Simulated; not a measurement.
**The stack of 2H-MoS2 under 2H-MoSSe, shifted by a third of the diagonal between two gates**

How do the bands of the stack of 2H-MoS2 under 2H-MoSSe, shifted by a third of the diagonal follow a displacement field between two gates?

Main program and level: unnamed code; plane-wave DFT, PBE-D3(BJ), built-in PAW.

Report form: the programs' logs are mostly left out.

### Step 1. Set-up

The cell holds 6 atoms: 3 S, 2 Mo and 1 Se. Its edges and angles: a = 3.215 Å, b = 3.215 Å, c = 27.706 Å, α = 90.0°, β = 90.0°, γ = 120.0°. Regions: layer 1: 2H-MoS2, 3 atoms (2 S and 1 Mo); layer 2: 2H-MoSSe, 3 atoms (1 Se, 1 Mo and 1 S). Vacuum lies along c.

### Step 2. Relaxation

The starting cell is a guess, so the in-plane lattice and the atoms are relaxed first, with the slab cut off from its images along the normal. The program lengthens the vector along the normal by itself, so c and the volume that it reports differ from the typed ones.

input.yaml

```yaml
crystal:
  lattice:
    - [3.215, 0.0, 0.0]
    - [-1.6075, 2.7842716732, 0.0]
    - [0.0, 0.0, 27.7056691162]
  atoms:
    - { symbol: S, position: [0.3333333333, 0.6666666667, 0.3248432645] }
    - { symbol: Mo, position: [0.0, 0.0, 0.38372287] }
    - { symbol: S, position: [0.3333333333, 0.6666666667, 0.4426024756] }
    - { symbol: Se, position: [0.6666666667, 0.3333333333, 0.5526882485] }
    - { symbol: Mo, position: [0.3333333333, 0.6666666667, 0.6179610076] }
    - { symbol: S, position: [0.6666666667, 0.3333333333, 0.6751567355] }
  periodic: [true, true, false]
kpoints:
  mp_grid: { grid: [12, 12, 1] }
hamiltonian:
  xc: pbe
  dispersion: d3bj
scf:
  occupations: { method: fermi_dirac, width: 0.05 }
  convergence: { dr2_threshold: 1.0e-09 }
relax:
  f_tol: 0.004
  max_steps: 90
  cell: {}
output:
  write_potential: true
  write_density: true
  volumetric_format: npy
```

The run is started by

```console
$ dft run input.yaml --threads 4 --pin off --max-ram 6144MiB --backend cpu --events-out ev --progress --plain --runs-dir out
```

Wall time 71 s (4 threads of Arm Neoverse V1, shared host); peak memory 0.81 GiB.

Relaxation path:

```csv
step,energy less that of the first step (eV),largest force component (eV/Å),volume (Å³)
1,0.0000,1.4070,386.80
2,-0.0604,2.1358,383.96
3,-0.2416,0.2114,378.36
4,-0.2435,0.0342,379.64
5,-0.2455,0.0332,379.47
6,-0.2457,0.0012,379.47
7*,-0.2454,0.0012,379.47
```

Relaxation steps marked * repeat the geometry before them on a plane-wave basis chosen anew for their cell, so energy and pressure can jump there.

The run keeps the 6 symmetry operations that it works with, so distortions that break them were not tested.

```csv
cell as run,before,after,change
a (Å),3.215,3.184,-1.0 %
b (Å),3.215,3.184,-1.0 %
```

The atoms that moved most (Å, along periodic axes as changes of fractional coordinates times the final cell, across vacuum about the mean position):

```csv
atom,dx,dy,dz,length
S1,0.000,0.000,0.200,0.200
S6,0.000,0.000,-0.182,0.182
Mo5,0.000,0.000,-0.141,0.141
Mo2,0.000,0.000,0.126,0.126
Se4,0.000,0.000,-0.052,0.052
S3,0.000,0.000,0.049,0.049
```

The relaxed structure:

```xyz
6
Lattice="3.1844 0.0000 0.0000 -1.5922 2.7577 0.0000 0.0000 0.0000 43.2113" Properties=species:S:1:pos:R:3
S     0.0000    1.8385    9.2002
Mo    0.0000    0.0000   10.7575
S     0.0000    1.8385   12.3115
Se    1.5922    0.9192   15.2604
Mo    0.0000    1.8385   16.9798
S     1.5922    0.9192   18.5238
```

The lattice constant a goes from 3.215 to 3.184 Å.

### Step 3. Gated layer, displacement field 0

The slab is cut off from its images along the normal. Two sheets of opposite charge stand for the gates, so the stack stays neutral in a displacement field; barriers ahead of the sheets keep electrons from leaking to them. The uncharged case sets the zero.

The cell differs from the one that the last finished run ended in (c 43.211 → 49.024 Å).

input.yaml

```yaml
crystal:
  lattice:
    - [3.1843751194, 0.0, 0.0]
    - [-1.5921875597, 2.7577497486, 0.0]
    - [0.0, 0.0, 49.0235577841]
  atoms:
    - { symbol: S, position: [0.3333333333, 0.6666666667, 0.4049073731] }
    - { symbol: Mo, position: [0.0, 0.0, 0.4366741762] }
    - { symbol: S, position: [0.3333333333, 0.6666666667, 0.4683734234] }
    - { symbol: Se, position: [0.6666666667, 0.3333333333, 0.5285247431] }
    - { symbol: Mo, position: [0.3333333333, 0.6666666667, 0.5635978637] }
    - { symbol: S, position: [0.6666666667, 0.3333333333, 0.5950926269] }
  periodic: [true, true, false]
  symmetry: { detect: true }
kpoints:
  mp_grid: { grid: [30, 30, 1] }
  band_path:
    path: [[0, 0, 0], [0.5, 0, 0], [0.33333333, 0.33333333, 0], [0, 0, 0]]
    npoints: 16
hamiltonian:
  xc: pbe
  dispersion: d3bj
scf:
  occupations: { method: fermi_dirac, width: 0.05 }
  convergence: { dr2_threshold: 1.0e-10 }
output:
  forces: true
  eigenvalues: true
  dos: { projected: true, e_range: [-3, 3], de: 0.01 }
  write_potential: true
  write_density: true
  volumetric_format: npy
  elf: true
external_charges:
  - { charge: 0, barrier: 10, axis: 3, height: 33.674, sigma: 0.25 }
  - { charge: 0, barrier: 10, axis: 3, height: 15.35, sigma: 0.25 }
```

It took 93 s on 4 threads; peak memory 1.5 GiB.

This step gave:

* gap along the path: 0.9700 eV
* smallest direct gap along the path: 1.082 eV
* gap, the smaller of path and mesh: 0.9700 eV
* potential beyond the upper barrier and gate, less the barrier, from the Fermi level: 5.361 eV

Running mean over a fixed 2.6 Å (it still follows the layers) of the planar mean; beyond a gate it holds the 10 eV model barrier. The electron's electrostatic potential energy less the Fermi level by z:

z (Å), electron's electrostatic potential energy less the Fermi level (eV) and a bar from the least value:
```
        4       14.8 #############################
        5       14.8 #############################
        6       14.8 #############################
        7       14.8 #############################
        8       14.8 #############################
        9       14.8 #############################
       10       14.8 #############################
       11       14.8 #############################
       12       14.8 #############################
       13       14.8 #############################
       14       14.5 #############################
       15       11.1 #########################
       16        7.3 #####################
       17        4.8 ##################
       18        3.7 #################
       19       -1.1 ############
       20       -7.3 #####
       21      -12.0 
       22      -12.0 
       23       -5.9 #######
       24       -1.4 ############
       25       -1.0 ############
       26       -5.2 #######
       27      -10.6 ##
       28      -11.4 #
       29       -7.0 #####
       30       -0.7 ############
       31        4.2 ##################
       32        5.3 ###################
       33        7.8 ######################
       34       11.6 ##########################
       35       15.0 ##############################
       36       15.4 ##############################
       37       15.4 ##############################
       38       15.4 ##############################
       39       15.4 ##############################
       40       15.4 ##############################
       41       15.4 ##############################
       42       15.4 ##############################
       43       15.4 ##############################
       44       15.4 ##############################
       45       15.4 ##############################
```

The density of states has structure finer than the step of the table below, so its rows give means over 0.2 eV, whole bins alone (the curve runs from -3 to 2.11 eV). Peaks (eV: height): -2.31: 10.4, -2.07: 10.2, 1.42: 14.7, 1.69: 10.2, 1.92: 12.7, 1.98: 10.3, 2.10: 11.8.

Density of states against energy, zero at the Fermi level of the run, which the smearing sets inside the gap; means over each step:

energy (eV), density of states (states/eV a cell) and a bar:
```
     -2.8        5.5 ###################
     -2.6        5.4 ##################
     -2.4        5.2 ##################
     -2.2        4.2 ##############
     -2.0        6.1 #####################
     -1.8        5.4 ##################
     -1.6        4.3 ##############
     -1.4        2.8 #########
     -1.2        4.4 ###############
     -1.0        3.5 ############
     -0.8        1.7 ######
     -0.6        0.7 ##
     -0.4        0.0 
     -0.2        0.0 
      0.0        0.0 
      0.2        0.0 
      0.4        0.0 
      0.6        0.4 #
      0.8        2.9 ##########
      1.0        5.6 ###################
      1.2        4.2 ##############
      1.4        8.5 #############################
      1.6        6.4 #####################
      1.8        6.5 ######################
      2.0        8.9 ##############################
```

Projected DOS per atom over height of the atomic layer and energy from the Fermi level. Layers: S Mo S Se Mo S from below.

Ten even steps from '0' (0.00 states/eV) to '9' (3.38 states/eV), each cell a mean:
```
141292
141171
282151
261020
292010
141010
000000
000000
000000
000000
000000
000000
000030
000152
010142
030111
151221
151331
211322
202323
212212
323132
```
Columns: height of the atomic layer (Å) from 19.9 to 29.2 (not evenly spaced); rows upwards: energy from the Fermi level (eV) from -2.98 to 2.07.

Electronic bands along the path, in eV, zero at the Fermi level of the run, which the smearing sets inside the gap:

```csv
point,band 28,band 29,band 30,band 31,band 32,band 33,band 34,band 35
Γ,-1.68,-1.68,-1.05,-0.49,1.58,1.58,1.84,1.84
halfway,-2.04,-1.91,-1.78,-1.35,0.96,1.18,1.45,1.83
M,-2.18,-1.80,-1.27,-1.21,1.07,1.59,1.69,1.99
halfway,-2.91,-2.62,-1.48,-0.83,0.95,1.53,1.88,2.24
K,-3.17,-2.88,-1.18,-0.60,0.48,1.19,1.84,2.10
halfway,-2.17,-1.95,-1.78,-1.21,0.73,1.07,1.39,1.62
Γ,-1.68,-1.68,-1.05,-0.49,1.58,1.58,1.84,1.84
```

Valence density in the ca plane at fractional y = 0.667, with atoms of S and Mo within 0.2 Å of it. It is the smooth field of the valence electrons, not physical close to the nuclei.

Ten steps, logarithmic in the rise over the least value, from '0' (0.0 e/Å³) to '9' (6.5 e/Å³), each cell a mean:
```
00000001223345543332111234444333344443210000
00000001223345543322111234544333344443210000
00000012344444444444311123444445444433100000
00000024566543345665431112334678754322100000
00000135655653345546542111234799974221000000
00000135654653345545642111234899974221000000
00000024566543345666531112334688854321100000
00000012344444444444321123444455544432100000
```
Columns run along c (16.0 Å, from fractional 0.34 to 0.66 of the cell), rows up along a (3.2 Å). Atoms in or near the plane, at fractional coordinates: S at (0.40, 0.33), S at (0.47, 0.33), Mo at (0.56, 0.33).

ELF in the ca plane at fractional y = 0.667, with atoms of S and Mo within 0.2 Å of it. It is the smooth field of the valence electrons, not physical close to the nuclei.

Values, 5 rows by 16 columns, each cell a mean:
```
0.00 0.01 0.07 0.25 0.20 0.27 0.24 0.11 0.35 0.72 0.54 0.28 0.66 0.74 0.36 0.03
0.00 0.07 0.40 0.62 0.35 0.25 0.59 0.44 0.24 0.63 0.44 0.29 0.53 0.60 0.22 0.02
0.02 0.33 0.86 0.62 0.59 0.38 0.59 0.83 0.14 0.26 0.38 0.65 0.33 0.19 0.03 0.00
0.02 0.40 0.90 0.44 0.58 0.40 0.41 0.85 0.16 0.17 0.41 0.63 0.33 0.10 0.01 0.00
0.01 0.15 0.64 0.78 0.48 0.29 0.74 0.65 0.17 0.52 0.37 0.42 0.42 0.45 0.12 0.01
```
Columns run along c (16.0 Å, from fractional 0.34 to 0.66 of the cell), rows up along a (3.2 Å). Atoms in or near the plane, at fractional coordinates: S at (0.40, 0.33), S at (0.47, 0.33), Mo at (0.56, 0.33).

Electrostatic potential energy in the ca plane at fractional y = 0.667, with atoms of S and Mo within 0.2 Å of it. With pseudopotentials it is smooth inside the atoms' cores, unlike the true potential.

Ten even steps from '0' (-49 eV) to '9' (0 eV), each cell a mean:
```
99999999998875568899999987668888888778999999
99999999999875468899999987668888887778999999
99999999887877678878999998778766688889999999
99999998522578887323799999887410158999999999
99999996211168884121489999986100027999999999
99999996122168884121389999986100017999999999
99999998411478886212699999987400058999999999
99999999877877778777899998888765678889999999
```
Columns run along c (16.0 Å, from fractional 0.34 to 0.66 of the cell; values clipped at the 3rd and 97th percentile), rows up along a (3.2 Å). Atoms in or near the plane, at fractional coordinates: S at (0.40, 0.33), S at (0.47, 0.33), Mo at (0.56, 0.33).

The gap, the smaller of path and mesh, is 0.970 eV.

### Step 4. Gated layer, displacement field 0.543 V/nm

input.yaml, as its differences from that of step 3:

```diff
@@ -28,3 +28,2 @@
   eigenvalues: true
-  dos: { projected: true, e_range: [-3, 3], de: 0.01 }
   write_potential: true
@@ -32,5 +31,6 @@
   volumetric_format: npy
-  elf: true
 external_charges:
   - { charge: 0, barrier: 10, axis: 3, height: 33.674, sigma: 0.25 }
+  - { charge: -0.002635, axis: 3, height: 35.174, sigma: 0.5 }
   - { charge: 0, barrier: 10, axis: 3, height: 15.35, sigma: 0.25 }
+  - { charge: 0.002635, axis: 3, height: 13.85, sigma: 0.5 }
```

It took 98 s on 4 threads; peak memory 1.5 GiB.

This step gave:

* gap along the path: 0.9424 eV
* smallest direct gap along the path: 1.042 eV
* gap, the smaller of path and mesh: 0.9424 eV
* potential beyond the upper barrier and gate, less the barrier, from the Fermi level: 5.659 eV

The electronic bands at the labelled points (eV, zero at the Fermi level of the run, which the smearing sets inside the gap):

```csv
point,band 28,band 29,band 30,band 31,band 32,band 33,band 34,band 35
Γ,-1.65,-1.65,-1.04,-0.48,1.56,1.56,1.83,1.83
halfway,-2.04,-1.88,-1.79,-1.32,0.96,1.16,1.45,1.85
M,-2.20,-1.81,-1.25,-1.19,1.05,1.58,1.72,2.02
halfway,-2.88,-2.60,-1.50,-0.80,0.93,1.55,1.87,2.24
K,-3.18,-2.85,-1.19,-0.58,0.46,1.21,1.83,2.13
halfway,-2.18,-1.96,-1.77,-1.18,0.72,1.07,1.38,1.62
Γ,-1.65,-1.65,-1.04,-0.48,1.56,1.56,1.83,1.83
```

The gap, the smaller of path and mesh, is 0.942 eV.

### Step 5. Gated layer, displacement field 1.09 V/nm

input.yaml, as its differences from that of step 4:

```diff
@@ -33,4 +33,4 @@
   - { charge: 0, barrier: 10, axis: 3, height: 33.674, sigma: 0.25 }
-  - { charge: -0.002635, axis: 3, height: 35.174, sigma: 0.5 }
+  - { charge: -0.005269, axis: 3, height: 35.174, sigma: 0.5 }
   - { charge: 0, barrier: 10, axis: 3, height: 15.35, sigma: 0.25 }
-  - { charge: 0.002635, axis: 3, height: 13.85, sigma: 0.5 }
+  - { charge: 0.005269, axis: 3, height: 13.85, sigma: 0.5 }
```

The job ended after 1.7 min (4 threads; peak memory 1.5 GiB; 6.8 min of CPU time).

Electronic bands along the path, in eV, zero at the Fermi level of the run, which the smearing sets inside the gap:

```csv
point,band 28,band 29,band 30,band 31,band 32,band 33,band 34,band 35
Γ,-1.63,-1.63,-1.03,-0.47,1.55,1.55,1.81,1.81
halfway,-2.04,-1.86,-1.79,-1.29,0.95,1.15,1.45,1.88
M,-2.22,-1.83,-1.22,-1.16,1.04,1.56,1.74,2.03
halfway,-2.86,-2.57,-1.51,-0.78,0.92,1.57,1.86,2.24
K,-3.18,-2.83,-1.21,-0.55,0.45,1.24,1.82,2.15
halfway,-2.18,-1.98,-1.75,-1.16,0.72,1.07,1.37,1.63
Γ,-1.63,-1.63,-1.03,-0.47,1.55,1.55,1.81,1.81
```

The gap, the smaller of path and mesh, is 0.914 eV.

### Step 6. Gated layer, displacement field 2.17 V/nm

input.yaml, as its differences from that of step 5:

```diff
@@ -28,2 +28,3 @@
   eigenvalues: true
+  dos: { projected: true, e_range: [-3, 3], de: 0.01 }
   write_potential: true
@@ -31,6 +32,7 @@
   volumetric_format: npy
+  elf: true
 external_charges:
   - { charge: 0, barrier: 10, axis: 3, height: 33.674, sigma: 0.25 }
-  - { charge: -0.005269, axis: 3, height: 35.174, sigma: 0.5 }
+  - { charge: -0.010538, axis: 3, height: 35.174, sigma: 0.5 }
   - { charge: 0, barrier: 10, axis: 3, height: 15.35, sigma: 0.25 }
-  - { charge: 0.005269, axis: 3, height: 13.85, sigma: 0.5 }
+  - { charge: 0.010538, axis: 3, height: 13.85, sigma: 0.5 }
```

Wall time 1.7 min (4 threads); peak memory 1.4 GiB; 6.8 min of CPU time.

The gap, the smaller of path and mesh, is 0.853 eV.

### Step 7. Gated layer, displacement field 4.34 V/nm

input.yaml, as its differences from that of step 6:

```diff
@@ -35,4 +35,4 @@
   - { charge: 0, barrier: 10, axis: 3, height: 33.674, sigma: 0.25 }
-  - { charge: -0.010538, axis: 3, height: 35.174, sigma: 0.5 }
+  - { charge: -0.021076, axis: 3, height: 35.174, sigma: 0.5 }
   - { charge: 0, barrier: 10, axis: 3, height: 15.35, sigma: 0.25 }
-  - { charge: 0.010538, axis: 3, height: 13.85, sigma: 0.5 }
+  - { charge: 0.021076, axis: 3, height: 13.85, sigma: 0.5 }
```

Wall time 1.7 min (4 threads); peak memory 1.5 GiB; 6.8 min of CPU time.

[end of part 1 of 2]

[Logs are printed without paths, hosts, clocks, repeated set-up lines and the standing remarks that a program may print on its own settings, such as how far it seeks lower states.]

[Hosts, paths, dates, database ids (printed as entryN), source tags and the programs' standing remarks are cut or masked in the printed files.]

[Maps of the electrostatic potential energy from the program leave out the sawtooth potential of an applied field or a dipole correction, so their vacuum need not be flat; planar profiles and work functions include it.]

[The density of states shown here was stored with 400 of the rows of the run's finer table, so its peaks can read low, often by over a quarter, or be missed, and its means over a window can be off by a tenth or more.]
